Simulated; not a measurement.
# WTe2/WTe2 (bilayer of trigonal-prismatic sheets, stacked parallel): band edges against the vacuum level, part 2 of 2

How far do hybrids and GW move each band edge of WTe2/WTe2 (bilayer of trigonal-prismatic sheets, stacked parallel) on an absolute scale?

Density functionals and G0W0, plane waves, PAW, Coulomb interaction cut off across the vacuum. Known limits of the many-body steps: not at the basis limit; coarse mesh for a sheet; no spin-orbit coupling.

So far. Step 2 (PBE, 6×6×1 mesh): The gap is indirect, with the least direct gap 0.06 eV higher. Step 3 (HSE06, 6×6×1 mesh): The gap stands +0.40 eV against PBE.

### 4. G0W0@PBE, 327 bands, 6×6×1 mesh

Now the one-shot GW correction: screening in the RPA, then the self-energy of the levels asked for. This step takes PAW set soft_1 files.

This step: G0W0 on PBE, plane waves, PAW; PAW set soft_1.

Contents of input.yaml:

```yaml
crystal:
  lattice:
    - [3.5092395537, 0.0, 0.0]
    - [-1.7546197768, 3.0390906015, 0.0]
    - [0.0, 0.0, 44.3]
  atoms:
    - { symbol: W, position: [0.3333333333, 0.6666666667, 0.4221862876] }
    - { symbol: Te, position: [0.6666666667, 0.3333333333, 0.4633510253] }
    - { symbol: Te, position: [0.6666666667, 0.3333333333, 0.3810605692] }
    - { symbol: W, position: [0.0, 0.0, 0.5777675803] }
    - { symbol: Te, position: [0.3333333333, 0.6666666667, 0.6189394308] }
    - { symbol: Te, position: [0.3333333333, 0.6666666667, 0.536686501] }
  periodic: [true, true, false]
kpoints:
  mp_grid: { grid: [6, 6, 1] }
hamiltonian:
  xc: pbe
  pseudopotentials: { kind: paw, paw: { folder: soft_1 } }
scf:
  occupations: { method: fixed }
gw:
  n_empty_bands: 281
  ecut_chi: 41
  qp_bands: [v2, c2]
  qp_kpoints: band_edges
  screening: { model: contour_deformation }
```

On the command line:

```bash
dft run input.yaml --threads 8 --pin off --max-ram 17510MiB --backend cpu --events-out ev --progress --plain --runs-dir out
```

Numbers of over 12 decimals in the logs are rounded to 6 here.

What it wrote:

```text
[...]
Crystal: 6 atoms, lattice volume = 472.455 Å³
Basis set: ecut = 420 eV, 9179 PW (Γ)
Bands: 56, of which v1, the nominal top of the filled ones, is band 46 counted from 1 (45 counted from 0)
Symmetry: 6 space group operations
[...]
k-points: 7 of 36 (time reversal used)
[...]
1    48     -2.4848   -12.5361    -3.3965   -16.5343  0.7312    -1.8642    -1.8831  root
[...]
6    45     -4.7009   -17.4815     0.6005   -17.0785  0.7258    -4.5043    -4.5034  root
     6    46     -4.5971   -17.6218     0.5792   -17.2591  0.7259    -4.3817    -4.3806  root
     6    47     -3.4906   -14.8287    -3.3707   -18.8768  0.7214    -2.7937    -2.8132  root
     6    48     -3.4204   -14.8613    -3.3449   -18.8847  0.7213    -2.7224    -2.7419  root
[key lines of the parts left out:]
SCF converged after 12 iterations
Free energy (F): -48692.342287 eV
Fermi energy:    -4.597123 eV
```

The job ended after 91 s (8 threads of Intel Xeon at 2.80GHz (Skylake/Cascade Lake), shared host; peak memory 6.1 GiB; 11 min of CPU time).

This step gave:

```
bands summed                                 : 327
plane waves in the screening matrix          : 257
G0W0 gap on the mesh                         : 1.417 eV
k of the valence top                         : 0, 0, 0
k of the conduction bottom                   : 0.1667, 0.1667, 0
starting gap on the mesh                     : 1.107 eV
least direct G0W0 gap on the computed points : 1.567 eV
```

The gap on the mesh goes from 1.11 eV to 1.42 eV, a correction of +0.31 eV, though a band edge has moved to another state. The start differs from the 1.04 eV found before because this mesh misses an edge.

### 5. G0W0@PBE, 742 bands, 6×6×1 mesh

Bands and screening cutoff are moved together, since each hides the error of the other.

Changes to input.yaml since step 4:

```diff
@@ -20,5 +20,6 @@
   occupations: { method: fixed }
+  convergence: { dr2_threshold: 1.0e-10 }
 gw:
-  n_empty_bands: 281
-  ecut_chi: 41
+  n_empty_bands: 696
+  ecut_chi: 75.0
   qp_bands: [v2, c2]
```

What it wrote:

```text
[...]
Crystal: 6 atoms, lattice volume = 472.455 Å³
Basis set: ecut = 420 eV, 9179 PW (Γ)
Bands: 56, of which v1, the nominal top of the filled ones, is band 46 counted from 1 (45 counted from 0)
Symmetry: 6 space group operations
[...]
k-points: 7 of 36 (time reversal used)
[...]
1    48     -2.4849   -12.5361    -3.6926   -16.5343  0.7245    -2.1751    -2.1793  root
[...]
6    45     -4.7010   -17.4815     0.3147   -17.0785  0.7192    -4.7895    -4.7893  root
     6    46     -4.5972   -17.6218     0.2874   -17.2592  0.7192    -4.6725    -4.6723  root
     6    47     -3.4907   -14.8287    -3.6766   -18.8768  0.7128    -3.1145    -3.1192  root
     6    48     -3.4205   -14.8613    -3.6515   -18.8847  0.7128    -3.0440    -3.0486  root
[key lines of the parts left out:]
SCF converged after 16 iterations
Free energy (F): -48692.342287 eV
Fermi energy:    -4.597190 eV
```

It took 8.8 min on 8 threads; peak memory 15 GiB; 62 min of CPU time.

This step gave:

```yaml
bands_summed: 742
plane_waves_in_the_screening_matrix: 753
g0w0_gap_on_the_mesh: 1.468 eV
k_of_the_valence_top: 0.3333, 0.3333, 0
k_of_the_conduction_bottom: 0.1667, 0.1667, 0
starting_gap_on_the_mesh: 1.107 eV
least_direct_g0w0_gap_on_the_computed_points: 1.553 eV
```

Against the run with 6×6×1 mesh, 281 empty bands, screening to 41 eV, PAW set soft_1 files, the gap moves by +0.05 eV.

### 6. Edges on one scale

Energies in eV below the vacuum level of the top face. Times are wall times on 8 threads of Intel Xeon at 2.80GHz (Skylake/Cascade Lake), shared host, good to a factor of about two.

```
              level   mesh  ionisation potential  electron affinity  difference     time
                PBE  6×6×1                  4.64               3.59        1.04      9 s
              HSE06  6×6×1                  4.94               3.50        1.44    2 min
G0W0@PBE, 327 bands  6×6×1                  4.39               2.97        1.42     91 s
G0W0@PBE, 742 bands  6×6×1                  4.71               3.24        1.47  8.8 min
```

### 7. What came out

- PBE: IP 4.64 eV, EA 3.59 eV
- HSE06: IP 4.94 eV, EA 3.50 eV
- G0W0@PBE, 742 bands (short of the band limit): IP 4.71 eV, EA 3.24 eV
- estimated G0W0 limit: IP 4.97 eV, EA 3.46 eV
- known limits: not at the basis limit; coarse mesh for a sheet; no spin-orbit coupling

**Reading.** From 327 to 742 bands the ionisation potential grows by +0.33 eV while the gap changes by +0.05 eV. A line in one over the bands estimates limits of 4.97 eV and 3.46 eV. The sheet has a dipole: the vacuum levels of its two faces differ (by 0.08 eV in one of the runs), so the bottom face's values shift. The 6×6×1 mesh misses a band edge: over a band path and the mesh of a run apart the PBE gap is 1.04 eV, so the G0W0 gap over the zone may lie about 0.06 eV below its value on the mesh. Absolute G0W0 levels, the valence edge above all, usually converge more slowly with bands than the gap, and all values hold for this one mesh. The mesh in the plane is coarse for a sheet; gap and any exciton binding can still move on denser ones. The many-body steps are scalar-relativistic: spin-orbit coupling is not in them.

[Paths, hosts, dates, memory and timing lines, banners, echoed tables and standing remarks are left out of the program output.]

[Logs are printed without paths, hosts, clocks, repeated set-up lines and the standing remarks that a program may print on its own settings, such as how far it seeks lower states.]

[Runs of the session that timed out or met a known fault of the program may be left out.]

[Cells called generated may have been cut or substituted from an entry of the Crystallography Open Database or the Materials Project.]

[Hosts, paths, dates, database ids (printed as entryN), source tags and the programs' standing remarks are cut or masked in the printed files.]
